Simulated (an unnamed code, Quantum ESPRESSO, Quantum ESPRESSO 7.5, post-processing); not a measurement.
## Gate doping of 1T-SrClBr, 1 layer

How rigid are the bands of 1T-SrClBr, 1 layer under field-effect doping?

Calculated with Quantum ESPRESSO 7.5; plane-wave DFT, LDA, GBRV ultrasoft pseudopotentials (geometry by the unnamed code with PAW datasets; geometry under PBE).

Report form: the programs' logs are mostly left out.

## (1) Set-up

The cell holds 3 atoms: 1 Br, 1 Sr and 1 Cl. Its edges and angles: a = 4.133 Å, b = 4.133 Å, c = 25.570 Å, α = 90.0°, β = 90.0°, γ = 120.0°. It derives from SrClBr. Vacuum lies along c.

This sheet is a model structure: its symmetry is held, and its stability is not tested here.

## (2) Relaxation with the unnamed code

The geometry comes first, from a plane-wave PAW code, so that the later runs on this slab share one structure.

Input file input.yaml:

```yaml
crystal:
  lattice:
    - [4.133165, 0.0, 0.0]
    - [-2.0665825, 3.579425888, 0.0]
    - [0.0, 0.0, 25.5701222601]
  atoms:
    - { symbol: Br, position: [0.6666666667, 0.3333333333, 0.4301895739] }
    - { symbol: Sr, position: [0.0, 0.0, 0.5058808089] }
    - { symbol: Cl, position: [0.3333333333, 0.6666666667, 0.5698104261] }
kpoints:
  mp_grid: { grid: [6, 6, 1] }
hamiltonian:
  xc: pbe
scf:
  occupations: { method: fermi_dirac, width: 0.05 }
  convergence: { dr2_threshold: 1.0e-08 }
efield:
  axis: 3
  dipole_correction: true
  ramp_position: 0.97
  ramp_width: 0.04
relax:
  f_tol: 0.01
  cell: { fix: [c, alpha, beta] }
output:
  write_potential: true
  write_density: true
  volumetric_format: npy
```

The run is started by

```
$ dft run input.yaml --threads 4 --pin off --max-ram 8192MiB --backend cpu --events-out ev --progress --plain --runs-dir out
```

It took 16 s on 4 threads of Arm Neoverse N1, shared host; peak memory 0.64 GiB; 56 s of CPU time.

Relaxation path:

```
step  energy less that of the first step (eV)  largest force component (eV/Å)  pressure (GPa)  volume (Å³)
   1                                   0.0000                          0.5213            0.28       378.29
   2                                  -0.1692                          0.0971            0.51       403.53
   3                                  -0.2377                          0.1549            0.27       429.42
   4                                  -0.2581                          0.0515            0.06       449.84
   5                                  -0.2585                          0.0673           -0.01       452.52
   6                                  -0.2589                          0.0047            0.00       452.08
  7*                                  -0.2599                          0.0048            0.00       452.08
```

Relaxation steps marked * repeat the geometry before them on a plane-wave basis chosen anew for their cell, so energy and pressure can jump there.

| cell as run | before | after | change |
| --- | --- | --- | --- |
| a (Å) | 4.133 | 4.518 | +9.3 % |
| b (Å) | 4.133 | 4.518 | +9.3 % |

The atoms that moved most (Å, along periodic axes as changes of fractional coordinates times the final cell, across vacuum about the mean position):

| atom | dx | dy | dz | length |
| --- | --- | --- | --- | --- |
| Br1 | 0.000 | 0.000 | 0.306 | 0.306 |
| Cl3 | 0.000 | 0.000 | -0.294 | 0.294 |
| Sr2 | 0.000 | 0.000 | -0.013 | 0.013 |

Final coordinates:

```
Br Sr Cl
1.0
     4.51830    0.00000    0.00000
    -2.25915    3.91297    0.00000
     0.00000    0.00000   25.57012
Br Sr Cl
1 1 1
Direct
  0.66667 0.33333 0.44218
  0.00000 0.00000 0.50538
  0.33333 0.66667 0.55833
```

Numbers from this step:

- free energy: -7413.7744 eV
- Fermi energy: -2.791 eV
- gap by band count: 5.314 eV
- symmetry operations: 6
- dipole along the normal: 0.04000 e·Å
- vacuum level at the upper face over a Fermi level inside the gap: 4.708 eV
- vacuum level at the lower face over a Fermi level inside the gap: 5.118 eV

## (3) SCF with pw.x: neutral sheet, no gate

The neutral sheet is the reference for densities and bands.

Level of this step: plane-wave DFT, LDA, GBRV ultrasoft pseudopotentials (Quantum ESPRESSO 7.5).

Input file g0.in:

```
&control
  prefix = 'g0'
  outdir = './out'
  pseudo_dir = './pseudo'
  calculation = 'scf'
  tprnfor = .true.
  tefield = .true.
  dipfield = .true.
/
&system
  ibrav = 0
  nat = 3
  ntyp = 3
  ecutwfc = 40
  ecutrho = 200
  occupations = 'smearing'
  smearing = 'fd'
  degauss = 0.004
  edir = 3
  emaxpos = 0.214827
  eopreg = 0.01
  eamp = 0.0
  nbnd = 18
/
&electrons
  conv_thr = 1e-07
  mixing_beta = 0.4
  electron_maxstep = 120
  mixing_mode = 'local-TF'
/
ATOMIC_SPECIES
  Br  79.9040  br_lda_v1.4.uspp.F.UPF
  Sr  87.6200  sr_lda_v1.uspp.F.UPF
  Cl  35.4500  cl_lda_v1.4.uspp.F.UPF
CELL_PARAMETERS angstrom
  4.51830400455437 -0.00000000000000 0.00000000000000
  -2.25915200227719 3.91296604996505 0.00000000000000
  0.00000000000000 0.00000000000000 25.57012226010000
ATOMIC_POSITIONS crystal
  Br  0.666666666667 0.333333333333 0.442175475011
  Sr  -0.000000000000 -0.000000000000 0.505378900399
  Cl  0.333333333333 0.666666666667 0.558326433491
K_POINTS automatic
  12 12 1 0 0 0
```

The run is started by

```
$ OMP_NUM_THREADS=1 mpirun -n 4 pw.x -nk 4 -in g0.in > g0.out
```

Numbers from this step:

* free energy: -2048.2353 eV
* Fermi energy: -4.255 eV
* dipole along the normal: 0.03877 e·Å
* valence top, on the run's zero: -5.626 eV
* conduction bottom, on the run's zero: -0.6006 eV
* gap by band count: 5.025 eV

The run needed 16 iterations to bring the estimated error under 1e-07 Ry.

## (4) Valence density

The density shows how far the electrons spill into the vacuum.

Input file g0.rho.in:

```
&inputpp
  prefix = 'g0'
  outdir = './out'
  filplot = 'g0.rho.dat'
  plot_num = 0
/
```

The run is started by

```
$ OMP_NUM_THREADS=1 mpirun -n 4 pp.x -in g0.rho.in > g0.rho.out
```

Numbers from this step:

```
electrons by integration : 24.00 e
```

Mean over planes. The valence density, planar mean by z:

| z (Å) | valence density, planar mean (e/Å³) |
| --- | --- |
| 7 | 2.1e-6 |
| 8 | 5.1e-5 |
| 9 | 0.00125 |
| 10 | 0.0298 |
| 11 | 0.220 |
| 12 | 0.241 |
| 13 | 0.366 |
| 14 | 0.308 |
| 15 | 0.136 |
| 16 | 0.00583 |
| 17 | 2.2e-4 |
| 18 | 8.6e-6 |

Valence density in the ca plane at fractional y = 0.333, with atoms of Br within 0.2 Å of it. It is the smooth field of the valence electrons, not physical close to the nuclei.

Ten steps, logarithmic in the rise over the least value, from '0' (0.0 e/Å³) to '9' (3.0 e/Å³), each cell a mean:
```
00000000000012355543222221100000000000000000
00000000000124677754211111000000000000000000
00000000000135777775321000000000000000000000
00000000000136779676321000000000000000000000
00000000000135777775321000000000000000000000
00000000000124677764311110000000000000000000
00000000000013466653221111100000000000000000
00000000000011234332222222110000000000000000
00000000000000112222333333210000000000000000
00000000000000011122334443211000000000000000
00000000000000111122333443210000000000000000
00000000000001223322223332210000000000000000
```
Columns run along c (16.0 Å, from fractional 0.22 to 0.84 of the cell), rows up along a (4.5 Å). Atoms in or near the plane, at fractional coordinates: Br at (0.44, 0.67).

## (5) Potential by pp.x

The neutral sheet's potential is written as the reference.

Input file g0.pot.in:

```
&inputpp
  prefix = 'g0'
  outdir = './out'
  filplot = 'g0.pot.dat'
  plot_num = 11
/
```

The run is started by

```
$ OMP_NUM_THREADS=1 mpirun -n 4 pp.x -in g0.pot.in > g0.pot.out
```

## (6) Bands along a path: neutral sheet, no gate

A bands run reads the converged density and follows the path given under K_POINTS.

g0.bands.in is the input of step 3 with these lines changed:

```diff
@@ -1,7 +1,6 @@
 &control
-  prefix = 'g0'
+  prefix = 'g0.bands'
   outdir = './out'
   pseudo_dir = './pseudo'
-  calculation = 'scf'
-  tprnfor = .true.
+  calculation = 'bands'
   tefield = .true.
@@ -42,3 +41,7 @@
   Cl  0.333333333333 0.666666666667 0.558326433491
-K_POINTS automatic
-  12 12 1 0 0 0
+K_POINTS crystal_b
+4
+  0.0000000000 0.0000000000 0.0000000000 14
+  0.5000000000 0.0000000000 0.0000000000 14
+  0.3333333333 0.3333333333 0.0000000000 14
+  0.0000000000 0.0000000000 0.0000000000 1
```

The run is started by

```
$ cp -r out/g0.save out/g0.bands.save
$ cp out/g0.xml out/g0.bands.xml
$ OMP_NUM_THREADS=1 mpirun -n 4 pw.x -nk 4 -in g0.bands.in > g0.bands.out
```

Read from the output:

```
valence top, on the run's zero       : -5.625 eV
conduction bottom, on the run's zero : -0.6003 eV
```

Band numbers count within the set of bands kept for display. Electronic bands along the path, in eV, zero at the highest filled level of the SCF mesh; v1 is the highest filled band, c1 the lowest empty one:

```
  point     v4     v3     v2     v1    c1    c2    c3    c4
      Γ  -1.18  -0.11   0.00   0.00  5.03  6.25  6.25  6.53
halfway  -1.11  -0.47  -0.15  -0.01  5.64  6.29  6.84  6.88
      M  -1.06  -0.51  -0.27  -0.17  5.45  6.96  7.46  7.72
halfway  -1.03  -0.48  -0.39  -0.17  5.79  6.75  7.06  7.99
      K  -1.06  -0.51  -0.41  -0.22  6.39  6.39  6.81  8.07
halfway  -1.11  -0.51  -0.22  -0.01  5.95  6.18  6.68  7.01
      Γ  -1.18  -0.11   0.00   0.00  5.03  6.25  6.25  6.53
```

Along this path the valence top lies between K and Γ and the conduction bottom at Γ.

## (7) Self-consistent run: charge 0.0296 e against a gate

gate = .true. adds a charged plate at zgate that balances tot_charge; a barrier (block_1 to block_2, block_height) keeps the electrons off it, and dipfield leaves the far side free of field. Negative tot_charge adds electrons. The total energies that the log prints beside a gate are not used here.

g1.in is the input of step 3 with these lines changed:

```diff
@@ -1,3 +1,3 @@
 &control
-  prefix = 'g0'
+  prefix = 'g1'
   outdir = './out'
@@ -8,2 +8,3 @@
   dipfield = .true.
+  gate = .true.
 /
@@ -22,2 +23,8 @@
   eamp = 0.0
+  zgate = 0.226827
+  block = .true.
+  block_1 = 0.148611
+  block_2 = 0.305044
+  block_height = 2.0
+  tot_charge = 0.0296
   nbnd = 18
@@ -29,2 +36,3 @@
   mixing_mode = 'local-TF'
+  startingpot = 'file'
 /
```

The run is started by

```
$ cp -r out/g0.save out/g1.save
$ OMP_NUM_THREADS=1 mpirun -n 4 pw.x -nk 4 -in g1.in > g1.out
```

Numbers from this step:

- Fermi energy: -5.545 eV

The run needed 13 iterations to bring the estimated error under 1e-07 Ry.

## (8) Valence density

Input file g1.rho.in:

```
&inputpp
  prefix = 'g1'
  outdir = './out'
  filplot = 'g1.rho.dat'
  plot_num = 0
/
```

The run is started by

```
$ OMP_NUM_THREADS=1 mpirun -n 4 pp.x -in g1.rho.in > g1.rho.out
```

Numbers from this step:

* electrons by integration: 23.97 e

The density integrates to 23.970 electrons, as the 23.97 of the input ask.

## (9) Electrostatic potential

The potential should show the barrier, the kink at the plate, the step of the dipole correction and a flat far side.

Input file g1.pot.in:

```
&inputpp
  prefix = 'g1'
  outdir = './out'
  filplot = 'g1.pot.dat'
  plot_num = 11
/
```

The run is started by

```
$ OMP_NUM_THREADS=1 mpirun -n 4 pp.x -in g1.pot.in > g1.pot.out
```

Electrostatic potential energy of an electron, with the sawtooth; zero at the Fermi level. The potential energy, planar mean by z:

```
z (Å)  potential energy, planar mean (eV)
    0                                7.41
    1                                7.41
    2                                7.41
    3                                7.41
    4                                27.9
    5                                34.6
    6                                36.4
    7                                36.1
    8                                8.58
    9                                8.26
   10                                7.48
   11                                5.77
   12                               0.328
   13                               -9.09
   14                               -3.53
   15                                4.86
   16                                7.31
   17                                7.40
   18                                7.41
   19                                7.41
   20                                7.41
   21                                7.41
   22                                7.41
   23                                7.41
   24                                7.41
   25                                7.41
```

## (10) Induced charge

Table of planar mean by z:

z (Å), planar mean (e/Å³) and a bar from the least value:
```
        6    0.00000 #############################
        7    0.00000 #############################
        8   -0.00002 ############################
        9   -0.00013 ########################
       10   -0.00078 
       11   -0.00046 ############
       12   -0.00018 ######################
       13    0.00002 ##############################
       14   -0.00004 ############################
       15   -0.00006 ###########################
       16    0.00000 #############################
       17    0.00000 #############################
       18    0.00000 #############################
```

Running integral, electrons below z against z:

```
z (Å)  running integral, electrons below z (e/Å²)
    6                                     -3.6e-8
    7                                     -7.7e-7
    8                                     -1.0e-5
    9                                     -7.2e-5
   10                                     -5.0e-4
   11                                    -0.00136
   12                                    -0.00157
   13                                    -0.00158
   14                                    -0.00162
   15                                    -0.00165
   16                                    -0.00167
   17                                    -0.00167
   18                                    -0.00167
   19                                    -0.00167
   20                                    -0.00167
   21                                    -0.00167
   22                                    -0.00167
   23                                    -0.00167
   24                                    -0.00167
   25                                    -0.00167
```

## (11) Self-consistent run: charge 0.0888 e against a gate

g2.in is the input of step 7 with these lines changed:

```diff
@@ -1,3 +1,3 @@
 &control
-  prefix = 'g1'
+  prefix = 'g2'
   outdir = './out'
@@ -28,3 +28,3 @@
   block_height = 2.0
-  tot_charge = 0.0296
+  tot_charge = 0.0888
   nbnd = 18
```

The run is started by

```
$ cp -r out/g1.save out/g2.save
$ OMP_NUM_THREADS=1 mpirun -n 4 pw.x -nk 4 -in g2.in > g2.out
```

Read from the output:

| Quantity | Value |
| --- | --- |
| Fermi energy | -5.825 eV |

## (12) Density by pp.x

Input file g2.rho.in:

```
&inputpp
  prefix = 'g2'
  outdir = './out'
  filplot = 'g2.rho.dat'
  plot_num = 0
/
```

The run is started by

```
$ OMP_NUM_THREADS=1 mpirun -n 4 pp.x -in g2.rho.in > g2.rho.out
```

This step gave:

* electrons by integration: 23.91 e

## (13) Electrostatic potential

plot_num = 11 writes the bare and Hartree potential. It leaves out exchange and correlation, which fade slowly, so it flattens close to the surface.

Input file g2.pot.in:

```
&inputpp
  prefix = 'g2'
  outdir = './out'
  filplot = 'g2.pot.dat'
  plot_num = 11
/
```

The run is started by

```
$ OMP_NUM_THREADS=1 mpirun -n 4 pp.x -in g2.pot.in > g2.pot.out
```

## (14) Band structure: charge 0.0888 e against a gate

g2.bands.in is the input of step 6 with these lines changed:

```diff
@@ -1,3 +1,3 @@
 &control
-  prefix = 'g0.bands'
+  prefix = 'g2.bands'
   outdir = './out'
@@ -7,2 +7,3 @@
   dipfield = .true.
+  gate = .true.
 /
@@ -21,2 +22,8 @@
   eamp = 0.0
+  zgate = 0.226827
+  block = .true.
+  block_1 = 0.148611
+  block_2 = 0.305044
+  block_height = 2.0
+  tot_charge = 0.0888
   nbnd = 18
```

The run is started by

```
$ cp -r out/g2.save out/g2.bands.save
$ cp out/g2.xml out/g2.bands.xml
$ OMP_NUM_THREADS=1 mpirun -n 4 pw.x -nk 4 -in g2.bands.in > g2.bands.out
```

Numbers from this step:

| Quantity | Value |
| --- | --- |
| valence top, on the run's zero | -5.951 eV |
| conduction bottom, on the run's zero | -0.9001 eV |
| gap by band count | 5.051 eV |

Band numbers count within the set of bands kept for display. The electronic bands at the labelled points (eV, zero at the Fermi level; v1 is the highest filled band, c1 the lowest empty one):

```csv
point,v4,v3,v2,v1,c1,c2,c3,c4
Γ,-1.42,-0.23,-0.13,-0.13,4.93,6.08,6.08,6.49
halfway,-1.36,-0.57,-0.27,-0.13,5.49,6.11,6.71,6.79
M,-1.30,-0.66,-0.38,-0.26,5.30,6.79,7.38,7.54
halfway,-1.26,-0.64,-0.49,-0.27,5.63,6.59,6.91,7.82
K,-1.27,-0.65,-0.53,-0.31,6.21,6.24,6.64,7.93
halfway,-1.36,-0.61,-0.34,-0.14,5.77,6.03,6.51,7.04
Γ,-1.42,-0.23,-0.13,-0.13,4.93,6.08,6.08,6.49
```

Along this path the valence top lies between K and Γ and the conduction bottom at Γ.

## (15) Induced charge

Planar mean against z:

| z (Å) | planar mean (e/Å³) |
| --- | --- |
| 6 | -8.9e-8 |
| 7 | -2.0e-6 |
| 8 | -2.9e-5 |
| 9 | -3.3e-4 |
| 10 | -0.00232 |
| 11 | -0.00143 |
| 12 | -6.3e-4 |
| 13 | 5.9e-5 |
| 14 | -1.1e-4 |
| 15 | -1.4e-4 |
| 16 | -1.0e-5 |
| 17 | -3.4e-7 |
| 18 | 1.2e-8 |

Running integral, electrons below z against z:

| z (Å) | running integral, electrons below z (e/Å²) |
| --- | --- |
| 6 | -3.6e-8 |
| 7 | -7.8e-7 |
| 8 | -1.3e-5 |
| 9 | -1.6e-4 |
| 10 | -0.00138 |
| 11 | -0.00404 |
| 12 | -0.00469 |
| 13 | -0.00477 |
| 14 | -0.00488 |
| 15 | -0.00497 |
| 16 | -0.00502 |
| 17 | -0.00502 |
| 18 | -0.00502 |
| 19 | -0.00502 |
| 20 | -0.00502 |
| 21 | -0.00502 |
| 22 | -0.00502 |
| 23 | -0.00502 |
| 24 | -0.00502 |
| 25 | -0.00502 |

## (16) Ground state: charge 0.1775 e against a gate

g3.in is the input of step 11 with these lines changed:

```diff
@@ -1,3 +1,3 @@
 &control
-  prefix = 'g2'
+  prefix = 'g3'
   outdir = './out'
@@ -28,3 +28,3 @@
   block_height = 2.0
-  tot_charge = 0.0888
+  tot_charge = 0.1775
   nbnd = 18
```

The run is started by

```
$ cp -r out/g2.save out/g3.save
$ OMP_NUM_THREADS=1 mpirun -n 4 pw.x -nk 4 -in g3.in > g3.out
```

Numbers from this step:

```
Fermi energy : -6.218 eV
```

## (17) Density by pp.x

Input file g3.rho.in:

```
&inputpp
  prefix = 'g3'
  outdir = './out'
  filplot = 'g3.rho.dat'
  plot_num = 0
/
```

The run is started by

```
$ OMP_NUM_THREADS=1 mpirun -n 4 pp.x -in g3.rho.in > g3.rho.out
```

Numbers from this step:

```
electrons by integration : 23.82 e
```

[end of part 1 of 2]

[Logs are printed without paths, hosts, clocks, repeated set-up lines and the standing remarks that a program may print on its own settings, such as how far it seeks lower states.]

[Hosts, paths, dates, database ids (printed as entryN), source tags and the programs' standing remarks are cut or masked in the printed files.]

[Maps of the electrostatic potential energy from the unnamed code leave out the sawtooth potential of an applied field or a dipole correction, so their vacuum need not be flat; planar profiles and work functions include it.]
